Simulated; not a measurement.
# Au(100) slab, 5 layers: phonons and vibrational spectra

How does Au(100) slab, 5 layers vibrate, and is this structure a minimum?

Main program and level: unnamed code; DFT LDA, scalar-relativistic, plane waves, PAW; PAW set soft_1.

## 1. The structure

The cell holds 5 atoms: 5 Au. Cell: a = 2.885 Å, b = 2.885 Å, c = 21.160 Å, α = 90.0°, β = 90.0°, γ = 90.0°. It derives from Au. Vacuum lies along c.

Coordinates:

```cif
data_structure
_symmetry_space_group_name_H-M 'P 1'
_symmetry_Int_Tables_number 1
_cell_length_a 2.8850
_cell_length_b 2.8850
_cell_length_c 21.1600
_cell_angle_alpha 90.000
_cell_angle_beta 90.000
_cell_angle_gamma 90.000
_cell_volume 176.12
loop_
_atom_site_label
_atom_site_type_symbol
_atom_site_fract_x
_atom_site_fract_y
_atom_site_fract_z
_atom_site_occupancy
Au1 Au 0.00000 0.00000 0.30718 1
Au2 Au 0.50000 0.50000 0.40359 1
Au3 Au 0.00000 0.00000 0.50000 1
Au4 Au 0.50000 0.50000 0.59641 1
Au5 Au 0.00000 0.00000 0.69282 1
```

## 2. Bringing the structure to rest

Harmonic phonons are second derivatives at a point where the forces vanish, and they are wanted at zero stress, so atoms and cell are relaxed first.

The program solves this slab on a cell height of its own, 40.1 Å, in place of the one typed.

The input, input.yaml:

```yaml
crystal:
  lattice:
    - [2.04, 2.04, 0.0]
    - [-2.04, 2.04, 0.0]
    - [0.0, 0.0, 21.16]
  atoms:
    - { symbol: Au, position: [0.0, 0.0, 0.307183] }
    - { symbol: Au, position: [0.5, 0.5, 0.403592] }
    - { symbol: Au, position: [0.0, 0.0, 0.5] }
    - { symbol: Au, position: [0.5, 0.5, 0.596408] }
    - { symbol: Au, position: [0.0, 0.0, 0.692817] }
  periodic: [true, true, false]
kpoints:
  mp_grid: { grid: [12, 12, 1] }
hamiltonian:
  xc: lda
  pseudopotentials: { kind: paw, paw: { folder: soft_1 }, xc_functional: pbe }
scf:
  occupations: { method: gaussian, width: 0.1 }
output:
  forces: true
  stress: true
  eigenvalues: true
  write_density: true
  write_potential: true
  elf: true
  volumetric_format: npy
relax:
  adjacent_minimum: "off"
  f_tol: 0.005
  max_steps: 80
  cell: { stress_2d_tol: 0.02 }
```

Run with:

```sh
dft run input.yaml --threads 4 --pin off --max-ram 16384MiB --backend cpu --events-out ev --progress --plain --runs-dir out
```

Numbers of over 12 decimals in the logs are rounded to 6 here.

Output:

```text
Warning: crystal.periodic: the lattice vector that does not repeat stood 0.000° off the slab's normal, 21.160 Å along it as the deck builds it. The run solves the slab on a vector along the normal, 40.120 Å long, with every atom where it was (on the deck's vector they left 13.00 Å outside them, and the widest stretch free of ions among them is 2.04 Å). A fractional position that the run reports is one of the run's ce [...]
crystal.periodic: the lattice vector that does not repeat stood 0.000° off the slab's normal, 21.160 Å along it as the deck builds it. The run solves the slab on a vector along the normal, 40.120 Å long, with every atom where it was (on the deck's vector they left 13.00 Å outside them, and the widest stretch free of ions among them is 2.04 Å). A fractional position that the run reports is one of the run's cell, which [...]
Engine: dft, aarch64-unknown-linux-gnu
Pseudopotentials: kind: paw
Pseudopotential: Au, paw, valence charge 19, recommended cutoff 420 eV (normal), soft_1/Au.paw
Functional definition: SPW92
  exchange = slater_x
  correlation = pw_c
Crystal: 5 atoms, lattice volume = 333.927 Å³
Basis set: ecut = 420 eV, 6507 PW (Γ)
Bands: 57, of which v1, the nominal top of the filled ones, is band 48 counted from 1 (47 counted from 0)
Symmetry: 16 space group operations
Space group: P4/mmm (ITA 123), of the structure as read, at distance tolerance 6.9e-5 Å
k-points: 28 of 144
Non-local potential: Au, projectors of the file, l = 0: 3, l = 1: 2, l = 2: 2, l = 3: 1
PAW form: soft (Blöchl's): semilocal exchange-correlation on the pseudo side does not see the compensation charge
PAW frozen core: Au, regenerated for the run's functional, and the local potential with it (the file was generated under x = pbe(κ = 0.804, μ = 0.219515), c = pbe(β = 0.066725))
PAW one-centre angular grid: Au, 590 points (default); XC on 64 Gauss nodes
Initial density: superposition of atomic densities (neutral atoms: chi_scale 0, normalization atom)
Initial wavefunctions: pseudopotential atomic-orbital guess
Functional: x = slater, c = lda
SCF iter   1: F=—  HF=-64332.162204 eV  |F-HF|=—  |Δ(HF+E_count)|=         —  Δρ=3.86e-2  dr2=6.33e0  ethr=3.10e-3  ⟨swp⟩=17.7  Hψ=11715  notcnv=0  defer=19
preconditioner: auto → LDOS  [metal: Δε(μ)=0.092 eV  Ē_g=8.455 eV  σ=0.100 eV  W_gap=0.48  n_scr=48 (ndim 8)  ℏωp=15.1 eV  f_vac=0.708  D(μ)=1.16/eV (n_scr^D=10)  β→1.0]
SCF iter   2: F=—  HF=-64332.745757 eV  |F-HF|=—  |Δ(HF+E_count)|=   5.84e-1  Δρ=4.53e-2  dr2=6.82e0  ethr=3.10e-3  ⟨swp⟩=4.4  Hψ=4679  notcnv=0  defer=93
SCF iter   3: F=—  HF=-64330.450572 eV  |F-HF|=—  |Δ(HF+E_count)|=    2.30e0  Δρ=5.03e-3  dr2=9.45e-2  ethr=3.10e-3  ⟨swp⟩=3.1  Hψ=3937  notcnv=0  defer=94
SCF iter   4: F=—  HF=-64330.453742 eV  |F-HF|=—  |Δ(HF+E_count)|=   3.17e-3  Δρ=1.73e-3  dr2=9.27e-3  ethr=9.94e-5  ⟨swp⟩=3.2  Hψ=3881  notcnv=0  defer=94
SCF iter   5: F=—  HF=-64330.451395 eV  |F-HF|=—  |Δ(HF+E_count)|=   2.35e-3  Δρ=5.58e-4  dr2=5.31e-4  ethr=9.76e-6  ⟨swp⟩=3.4  Hψ=3673  notcnv=0  defer=94
SCF iter   6: F=—  HF=-64330.451258 eV  |F-HF|=—  |Δ(HF+E_count)|=   1.38e-4  Δρ=1.87e-4  dr2=7.95e-5  ethr=5.59e-7  ⟨swp⟩=3.7  Hψ=3657  notcnv=0  defer=94
SCF iter   7: F=—  HF=-64330.451025 eV  |F-HF|=—  |Δ(HF+E_count)|=   2.32e-4  Δρ=6.57e-5  dr2=1.02e-5  ethr=8.37e-8  ⟨swp⟩=3.0  Hψ=3262  notcnv=0  defer=94
SCF iter   8: F=—  HF=-64330.451023 eV  |F-HF|=—  |Δ(HF+E_count)|=   2.45e-6  Δρ=2.93e-5  dr2=1.29e-6  ethr=1.08e-8  ⟨swp⟩=4.1  Hψ=3778  notcnv=0  defer=94
SCF iter   9: F=—  HF=-64330.451023 eV  |F-HF|=—  |Δ(HF+E_count)|=   3.93e-7  Δρ=9.83e-6  dr2=1.09e-7  ethr=1.05e-10  ⟨swp⟩=34.1  Hψ=21797  notcnv=0
iter 10 did not close the SCF: its close was put off until two iterations running show no level that it waits for move by more than its bar (scf_convergence_deferred on its scf_iter line)
SCF iter  10: F=-64330.451022 eV  HF=-64330.451023 eV  |F-HF|=4.68e-9  |Δ(HF+E_count)|=   1.22e-8  Δρ=2.45e-6  dr2=7.98e-9  ethr=1.05e-10  ⟨swp⟩=15.0  Hψ=14125  notcnv=0
SCF iter  11: F=-64330.451023 eV  HF=-64330.451023 eV  |F-HF|=7.28e-12  |Δ(HF+E_count)|=   1.78e-9  Δρ=3.08e-7  dr2=3.41e-10  ethr=8.40e-12  ⟨swp⟩=10.4  Hψ=12121  notcnv=0
SCF 1 converged in 11 iterations: F = -64330.451023 eV  dr2 = 3.41e-10
  greatest PAW one-centre occupation: 1.001 electrons in one spin orbital (limit 2), on the Au atom at site 2 (counted from 0), in its partial waves of l = 0
relax step   1: F+E_penalty+E_count = -64330.45102250 eV  Δ(F+E_penalty+E_count) = +0.000e0 eV  max|allowed force component| = 3.768e-1 eV/Å  Δτ_max = 0.0000 Å  P = -10.769 N/m  Ω = 333.927 Å³  fix = [c, alpha, beta]  reactions: c +0.000 N/m  (11 SCF iters, dr2 threshold 1.00e-7 eV, accepted)
Crystal: 5 atoms, lattice volume = 302.152 Å³
Basis set: ecut = 420 eV, 6019 PW (Γ)
Initial density: handed on by an earlier stage of this run
Initial wavefunctions: those handed on with the density
iter 1 solved again at ethr=3.07e-4 eV; its pass at ethr=3.10e-3 eV (dr2=2.92e-1 eV) is discarded
SCF iter   1: F=—  HF=-64330.396985 eV  |F-HF|=—  |Δ(HF+E_count)|=         —  Δρ=6.68e-3  dr2=2.97e-1  ethr=3.07e-4  ⟨swp⟩=2.9  Hψ=11896  notcnv=0
preconditioner: auto → LDOS  [insulator: Δε(μ)=0.128 eV  Ē_g=9.831 eV  σ=0.100 eV  W_gap=0.50  n_scr=28 (ndim 8)  ℏωp=15.8 eV  f_vac=0.711  D(μ)=1.07/eV (n_scr^D=10)  ε∞_Penn≈3.6  β→1.0]
SCF iter   2: F=—  HF=-64330.455773 eV  |F-HF|=—  |Δ(HF+E_count)|=   5.88e-2  Δρ=7.80e-3  dr2=6.49e-1  ethr=3.07e-4  ⟨swp⟩=5.6  Hψ=4382  notcnv=0  defer=4
SCF iter   3: F=—  HF=-64330.352130 eV  |F-HF|=—  |Δ(HF+E_count)|=   1.04e-1  Δρ=2.34e-3  dr2=4.63e-2  ethr=3.07e-4  ⟨swp⟩=2.8  Hψ=2954  notcnv=0  defer=50
SCF iter   4: F=—  HF=-64330.348167 eV  |F-HF|=—  |Δ(HF+E_count)|=   3.96e-3  Δρ=7.54e-4  dr2=2.63e-3  ethr=4.87e-5  ⟨swp⟩=3.1  Hψ=3357  notcnv=0  defer=59
SCF iter   5: F=—  HF=-64330.347741 eV  |F-HF|=—  |Δ(HF+E_count)|=   4.26e-4  Δρ=2.96e-4  dr2=3.18e-4  ethr=2.77e-6  ⟨swp⟩=3.2  Hψ=3471  notcnv=0  defer=59
SCF iter   6: F=—  HF=-64330.347461 eV  |F-HF|=—  |Δ(HF+E_count)|=   2.80e-4  Δρ=6.27e-5  dr2=1.14e-5  ethr=3.35e-7  ⟨swp⟩=3.8  Hψ=3860  notcnv=0  defer=59
SCF iter   7: F=—  HF=-64330.347463 eV  |F-HF|=—  |Δ(HF+E_count)|=   2.50e-6  Δρ=7.02e-5  dr2=1.92e-5  ethr=1.20e-8  ⟨swp⟩=3.7  Hψ=3939  notcnv=0  defer=61
iter 8 did not close the SCF: its close was put off until two iterations running show no level that it waits for move by more than its bar (scf_convergence_deferred on its scf_iter line)
[...]
SCF iter  13: F=-64330.630978 eV  HF=-64330.630978 eV  |F-HF|=3.93e-10  |Δ(HF+E_count)|=  1.31e-10  Δρ=1.14e-8  dr2=2.71e-13  ethr=1.00e-12  ⟨swp⟩=6.4  Hψ=8279  notcnv=0
SCF iter  14: F=-64330.630978 eV  HF=-64330.630978 eV  |F-HF|=7.57e-10  |Δ(HF+E_count)|=  1.67e-10  Δρ=1.09e-9  dr2=4.59e-15  ethr=1.00e-12  ⟨swp⟩=5.5  Hψ=7445  notcnv=0
SCF 3 converged in 14 iterations: F = -64330.630978 eV  dr2 = 4.59e-15
relax step   3: F+E_penalty+E_count = -64330.63097753 eV  Δ(F+E_penalty+E_count) = -1.800e-1 eV  max|allowed force component| = 4.961e-2 eV/Å  Δτ_max = 0.0263 Å  P = -3.603 N/m  Ω = 318.137 Å³  energy of the carried Pulay correction = +1.162e-3 eV  fix = [c, alpha, beta]  reactions: c +0.000 N/m  (14 SCF iters, accepted)
[...]
relax step   4: F+E_penalty+E_count = -64330.67875660 eV  Δ(F+E_penalty+E_count) = -4.778e-2 eV  max|allowed force component| = 2.357e-1 eV/Å  Δτ_max = 0.0977 Å  P = +2.327 N/m  Ω = 304.497 Å³  energy of the carried Pulay correction = +2.213e-3 eV  fix = [c, alpha, beta]  reactions: c +0.000 N/m  (7 SCF iters, dr2 threshold 5.00e-7 eV, accepted)
[...]
relax step   5: F+E_penalty+E_count = -64330.69324612 eV  Δ(F+E_penalty+E_count) = -1.449e-2 eV  max|allowed force component| = 2.274e-2 eV/Å  Δτ_max = 0.0674 Å  P = +0.116 N/m  Ω = 304.265 Å³  energy of the carried Pulay correction = +2.231e-3 eV  fix = [c, alpha, beta]  reactions: c +0.000 N/m  (7 SCF iters, dr2 threshold 5.00e-7 eV, accepted)
[...]
relax step   6: F+E_penalty+E_count = -64330.69342042 eV  Δ(F+E_penalty+E_count) = -1.743e-4 eV  max|allowed force component| = 3.655e-3 eV/Å  Δτ_max = 0.0096 Å  P = -0.058 N/m  Ω = 304.079 Å³  energy of the carried Pulay correction = +2.246e-3 eV  fix = [c, alpha, beta]  reactions: c +0.000 N/m  (6 SCF iters, dr2 threshold 3.23e-8 eV, accepted)
[...]
relax step   7: F+E_penalty+E_count = -64330.69343324 eV  Δ(F+E_penalty+E_count) = -1.282e-5 eV  max|allowed force component| = 5.020e-4 eV/Å  Δτ_max = 0.0003 Å  P = +0.017 N/m  Ω = 303.976 Å³  energy of the carried Pulay correction = +2.254e-3 eV  fix = [c, alpha, beta]  reactions: c +0.000 N/m  (5 SCF iters, dr2 threshold 2.51e-9 eV, accepted)
Initial wavefunctions: pseudopotential atomic-orbital guess (no wavefunctions were taken with the density)
iter 1 solved again at ethr=1.42e-7 eV; its pass at ethr=3.10e-3 eV (dr2=1.35e-4 eV) is discarded
SCF iter   1: F=—  HF=-64330.691371 eV  |F-HF|=—  |Δ(HF+E_count)|=         —  Δρ=1.09e-4  dr2=4.67e-6  ethr=1.42e-7  ⟨swp⟩=6.8  Hψ=20372  notcnv=0
preconditioner: auto → LDOS  [insulator: Δε(μ)=0.103 eV  Ē_g=9.505 eV  σ=0.100 eV  W_gap=0.52  n_scr=28 (ndim 8)  ℏωp=15.8 eV  f_vac=0.696  D(μ)=1.50/eV (n_scr^D=12)  ε∞_Penn≈3.8  β→1.0]
SCF iter   2: F=—  HF=-64330.691195 eV  |F-HF|=—  |Δ(HF+E_count)|=   1.76e-4  Δρ=2.34e-5  dr2=1.16e-6  ethr=4.91e-9  ⟨swp⟩=3.5  Hψ=3808  notcnv=0
SCF iter   3: F=—  HF=-64330.691195 eV  |F-HF|=—  |Δ(HF+E_count)|=   3.08e-7  Δρ=1.29e-5  dr2=4.78e-7  ethr=1.22e-9  ⟨swp⟩=3.4  Hψ=3844  notcnv=0
SCF iter   4: F=—  HF=-64330.691195 eV  |F-HF|=—  |Δ(HF+E_count)|=   1.41e-7  Δρ=4.47e-6  dr2=5.31e-8  ethr=5.03e-10  ⟨swp⟩=3.4  Hψ=3220  notcnv=0
SCF iter   5: F=—  HF=-64330.691195 eV  |F-HF|=—  |Δ(HF+E_count)|=   1.31e-8  Δρ=6.27e-7  dr2=1.24e-9  ethr=5.59e-11  ⟨swp⟩=2.9  Hψ=3524  notcnv=0
SCF iter   6: F=—  HF=-64330.691195 eV  |F-HF|=—  |Δ(HF+E_count)|=  8.22e-10  Δρ=2.34e-7  dr2=6.98e-11  ethr=1.31e-12  ⟨swp⟩=3.6  Hψ=3788  notcnv=0
SCF iter   7: F=—  HF=-64330.691195 eV  |F-HF|=—  |Δ(HF+E_count)|=  5.97e-10  Δρ=4.71e-8  dr2=7.07e-12  ethr=1.00e-12  ⟨swp⟩=1.3  Hψ=1723  notcnv=0
SCF iter   8: F=-64330.691195 eV  HF=-64330.691195 eV  |F-HF|=4.07e-10  |Δ(HF+E_count)|=  4.51e-10  Δρ=2.50e-8  dr2=1.45e-12  ethr=1.00e-12  ⟨swp⟩=24.6  Hψ=12684  notcnv=0
SCF 8 converged in 8 iterations: F = -64330.691195 eV  dr2 = 1.45e-12
relax step   8: F+E_penalty+E_count = -64330.69119487 eV  Δ(F+E_penalty+E_count) = +2.238e-3 eV  max|allowed force component| = 7.102e-4 eV/Å  Δτ_max = 0.0000 Å  P = +0.009 N/m  Ω = 303.976 Å³  fix = [c, alpha, beta]  reactions: c +0.000 N/m  stress off target by 8.99e-3 N/m on what of the cell is left free  SCF on the basis re-selected at this cell (its energy is not comparable with the rows above)  (8 SCF iters)
basis re-selected at this cell: Δ(F+E_penalty+E_count) = +2.238e-3 eV, ΔP = -0.008 N/m vs the last step (what re-selecting the basis moved, of the pressure what is left beyond the Pulay correction that the steps carried, after the strain that the cell walked since its last selection, with what the two solves' SCF thresholds leave and, on support functions, any second-order correction that the steps lacked; it is no m [...]
WARN: The output density's exchange-correlation potential varies sharply where the density is thin. Do not read a vacuum level from v_tot or v_xc, or from such a field of the output density. On a cell that repeats whose density bears no net charge and no dipole along the vacuum's axis use v_es (v_loc + v_h of the components); under efield.dipole_correction with no amplitude use v_es + v_field, which holds any externa [...]
SCF converged after 8 iterations
Free energy (F): -64330.691195 eV
Harris-Foulkes:  -64330.691195 eV  (|F-HF|=4.07e-10)
Internal energy: -64330.683699 eV  (E = F + TS)
E sigma→0 (E₀):  -64330.687447 eV
Entropy (-TS):   -0.007496 eV (-1.499 meV/atom)
Fermi energy:    -5.537880 eV
--- Per-component energies (eV) ---
  E_band       = -3518.893325
  E_kinetic    = 2894.131410
  E_local      = -709512.948143  (includes V_loc(G=0)·N_el)
  E_nonlocal   = 526.863286
  E_hartree    = 352945.110449
  E_xc         = -1070.871395
  E_vxc        = -1306.667052  (∫ρ·V_xc dr)
  E_paw        = -47239.880420  (= ΣΔE_a)
  E_vpaw       = -2010.501035  (= ΣTr[D̂ρ^β])
  E_aug_tail   = 0.007512  (compensation charges beyond the density's cutoff)
  E_ewald      = 337124.289873
  E_core_change = 2.613730  (= ΣΔE_core)
  E_smearing   = -0.007496  (= −TS)
  E_closure    = 0.000000  (closes the sum)
  Σ components = -64330.691195   (vs F -64330.691195, Δ=0.00e0)
--- Forces (eV/Å), atoms counted from 1 ---
  atom   1  Au    -0.00000000     0.00000000    -0.00071020
  atom   2  Au     0.00000000     0.00000000    -0.00010649
  atom   3  Au    -0.00000000     0.00000000     0.00000000
  atom   4  Au     0.00000000     0.00000000     0.00010649
  atom   5  Au     0.00000000     0.00000000     0.00071020
  max |Σ_I F_I| component: 1.03e-24 eV/Å
--- 2D stress c σ (N/m, compression-positive) ---
        0.008993      -0.000000       0.000000
       -0.000000       0.008993       0.000000
        0.000000       0.000000       0.000000
  P = ½ c Tr σ = 0.0090 N/m
--- Band table (eV; the first three rows and the last of 28) ---
  k-point 0: bands = [... 44 lower, -7.6292, -7.2584, -7.2584, -7.2365, -7.2195, -6.1531, -5.0072, -0.4222 (-0.4292°), ... 5 higher]
  k-point 1: bands = [... 44 lower, -7.4731, -7.4140, -7.3915, -7.3297, -7.1984, -5.7244, -4.4257, -0.3352 (-0.3404°), ... 5 higher]
  k-point 2: bands = [... 44 lower, -7.6126, -7.6071, -7.3842, -7.2568, -6.9063, -4.9177, -3.2303, -0.1421 (-0.1437°), ... 5 higher]
  k-point 27: bands = [... 44 lower, -6.1822, -3.2591, -3.2591, -1.4640, -1.4640, 0.5597, 0.5813, 0.5983, ... 5 higher]
  ° read free of the cell's end (the report's vacuum.weakly_bound_levels)
--- Relaxed structure (7 steps of the walk, 6 accepted, 1 SCFs on fresh bases) ---
  F+E_penalty+E_count = -64330.69119487 eV   max|allowed force component| = 7.102e-4 eV/Å   (the final SCF, on the basis selected at the relaxed cell)
  cell:  # Å, volume = 303.9758 Å³
    - [1.946363, 1.946363, 0.0]
    - [-1.946363, 1.946363, 0.0]
    - [0.0, 0.0, 40.12003088]
  atoms:
    - { symbol: Au, position: [0, 0, 0.157070] }
    - { symbol: Au, position: [0.5, 0.5, 0.209964] }
    - { symbol: Au, position: [0, 0, 0.263709] }
    - { symbol: Au, position: [0.5, 0.5, 0.317453] }
    - { symbol: Au, position: [0, 0, 0.370347] }
```

Run time: 88 s. Hardware: 4 threads of Arm Neoverse V1, shared host; peak memory 0.86 GiB.

Relaxation path:

| step | energy less that of the first step (eV) | largest force component (eV/Å) | volume (Å³) |
| --- | --- | --- | --- |
| 1 | 0.0000 | 0.3768 | 333.93 |
| 2 | 0.1036 | 1.2101 | 302.15 |
| 3 | -0.1800 | 0.0496 | 318.14 |
| 4 | -0.2277 | 0.2357 | 304.50 |
| 5 | -0.2422 | 0.0227 | 304.26 |
| 6 | -0.2424 | 0.0037 | 304.08 |
| 7 | -0.2424 | 0.0005 | 303.98 |
| 8* | -0.2402 | 0.0007 | 303.98 |

Relaxation steps marked * repeat the geometry before them on a plane-wave basis chosen anew for their cell, so energy and pressure can jump there. Relaxation step 2 was tried and not accepted.

Forces are held to the 16 operations that the run works with; a distortion that breaks them can't arise in this run.

| cell as run | before | after | change |
| --- | --- | --- | --- |
| a (Å) | 2.885 | 2.753 | -4.6 % |
| b (Å) | 2.885 | 2.753 | -4.6 % |

The atoms that moved most (Å, along periodic axes as changes of fractional coordinates times the final cell, across vacuum about the mean position):

| atom | dx | dy | dz | length |
| --- | --- | --- | --- | --- |
| Au5 | 0.000 | 0.000 | 0.198 | 0.198 |
| Au1 | 0.000 | 0.000 | -0.198 | 0.198 |
| Au2 | 0.000 | 0.000 | -0.116 | 0.116 |
| Au4 | 0.000 | 0.000 | 0.116 | 0.116 |

Numbers from this step:

```yaml
gap_on_the_k_mesh: 0 eV
area_per_atom: 1.515 Å²
```

Valence density in the ac plane at fractional y = 0.000, with atoms of Au within 0.2 Å of it. It is the smooth field of the valence electrons, not physical close to the nuclei.

Values in units of 1e0 e/Å³, 24 rows by 14 columns, each cell a mean:
```
0.0 0.0 0.0 0.0 0.0 0.0 0.0 0.0 0.0 0.0 0.0 0.0 0.0 0.0
0.0 0.0 0.0 0.0 0.0 0.0 0.0 0.0 0.0 0.0 0.0 0.0 0.0 0.0
0.0 0.0 0.0 0.0 0.0 0.0 0.0 0.0 0.0 0.0 0.0 0.0 0.0 0.0
0.0 0.0 0.0 0.0 0.0 0.0 0.0 0.0 0.0 0.0 0.0 0.0 0.0 0.0
0.0 0.0 0.0 0.0 0.0 0.0 0.0 0.0 0.0 0.0 0.0 0.0 0.0 0.0
0.0 0.0 0.0 0.0 0.0 0.0 0.0 0.0 0.0 0.0 0.0 0.0 0.0 0.0
0.0 0.0 0.0 0.0 0.0 0.0 0.0 0.0 0.0 0.0 0.0 0.0 0.0 0.0
0.0 0.0 0.0 0.0 0.0 0.0 0.0 0.0 0.0 0.0 0.0 0.0 0.0 0.0
0.0 0.0 0.0 0.0 0.0 0.0 0.0 0.0 0.0 0.0 0.0 0.0 0.0 0.0
0.0 0.0 0.0 0.0 0.0 0.0 0.0 0.0 0.0 0.0 0.0 0.0 0.0 0.0
0.0 0.0 0.0 0.0 0.0 0.0 0.0 0.0 0.0 0.0 0.0 0.0 0.0 0.0
0.0 0.0 0.0 0.0 0.0 0.0 0.0 0.0 0.0 0.0 0.0 0.0 0.0 0.0
0.0 0.0 0.0 0.0 0.0 0.0 0.0 0.0 0.0 0.0 0.0 0.0 0.0 0.0
0.0 0.0 0.0 0.0 0.0 0.0 0.0 0.0 0.0 0.0 0.0 0.0 0.0 0.0
4.0 3.6 2.6 1.5 0.7 0.3 0.2 0.2 0.2 0.3 0.7 1.5 2.6 3.6
5.7 5.0 3.6 2.1 1.0 0.4 0.3 0.3 0.3 0.4 1.0 2.1 3.6 5.0
0.2 0.2 0.2 0.2 0.2 0.3 0.3 0.3 0.3 0.3 0.2 0.2 0.2 0.2
8.9 7.9 5.6 3.3 1.4 0.6 0.4 0.3 0.4 0.6 1.4 3.3 5.6 7.9
0.7 0.6 0.5 0.3 0.3 0.3 0.3 0.3 0.3 0.3 0.3 0.3 0.5 0.6
2.5 2.2 1.6 1.0 0.5 0.3 0.3 0.3 0.3 0.3 0.5 1.0 1.6 2.2
7.2 6.4 4.5 2.6 1.2 0.5 0.3 0.2 0.3 0.5 1.2 2.6 4.5 6.4
0.0 0.0 0.0 0.0 0.0 0.0 0.0 0.0 0.0 0.0 0.0 0.0 0.0 0.0
0.0 0.0 0.0 0.0 0.0 0.0 0.0 0.0 0.0 0.0 0.0 0.0 0.0 0.0
0.0 0.0 0.0 0.0 0.0 0.0 0.0 0.0 0.0 0.0 0.0 0.0 0.0 0.0
```
Columns run along a (2.8 Å), rows up along c (40.1 Å). Atoms in or near the plane, at fractional coordinates: Au at (0.00, 0.16), Au at (0.00, 0.26), Au at (0.00, 0.37).

ELF in the ac plane at fractional y = 0.000, with atoms of Au within 0.2 Å of it. It is the smooth field of the valence electrons, not physical close to the nuclei.

Ten even steps from '0' (0.00) to '9' (0.62), each cell a mean:
```
00000000000000
00000000000000
00000000000000
00000000000000
00000000000000
00000000000000
00000000000000
00000000000000
00000000000000
00000000000000
00000000000000
00000000000000
00000000000000
00000000000000
76654333334566
77654333334567
22223333333222
99875433345789
33333333333333
55443333333445
98765433345678
11111000001111
00000000000000
00000000000000
```
Columns run along a (2.8 Å), rows up along c (40.1 Å). Atoms in or near the plane, at fractional coordinates: Au at (0.00, 0.16), Au at (0.00, 0.26), Au at (0.00, 0.37).

Electrostatic potential energy in the ac plane at fractional y = 0.000, with atoms of Au within 0.2 Å of it. With pseudopotentials it is smooth inside the atoms' cores, unlike the true potential.

Ten even steps from '0' (-46 eV) to '9' (0 eV), each cell a mean:
```
99999999999999
99999999999999
99999999999999
99999999999999
99999999999999
99999999999999
99999999999999
99999999999999
99999999999999
99999999999999
99999999999999
99999999999999
99999999999999
99999999999999
44457899987544
33346788876433
99999888889999
00014788874100
77888888888887
55667888887665
22235789875322
99999999999999
99999999999999
99999999999999
```
Columns run along a (2.8 Å; values clipped at the 3rd and 97th percentile), rows up along c (40.1 Å). Atoms in or near the plane, at fractional coordinates: Au at (0.00, 0.16), Au at (0.00, 0.26), Au at (0.00, 0.37).

(Part 1 of 2 ends here.)

[Logs are printed without paths, hosts, clocks, repeated set-up lines and the standing remarks that a program may print on its own settings, such as how far it seeks lower states.]

[Hosts, paths, dates, database ids (printed as entryN), source tags and the programs' standing remarks are cut or masked in the printed files.]
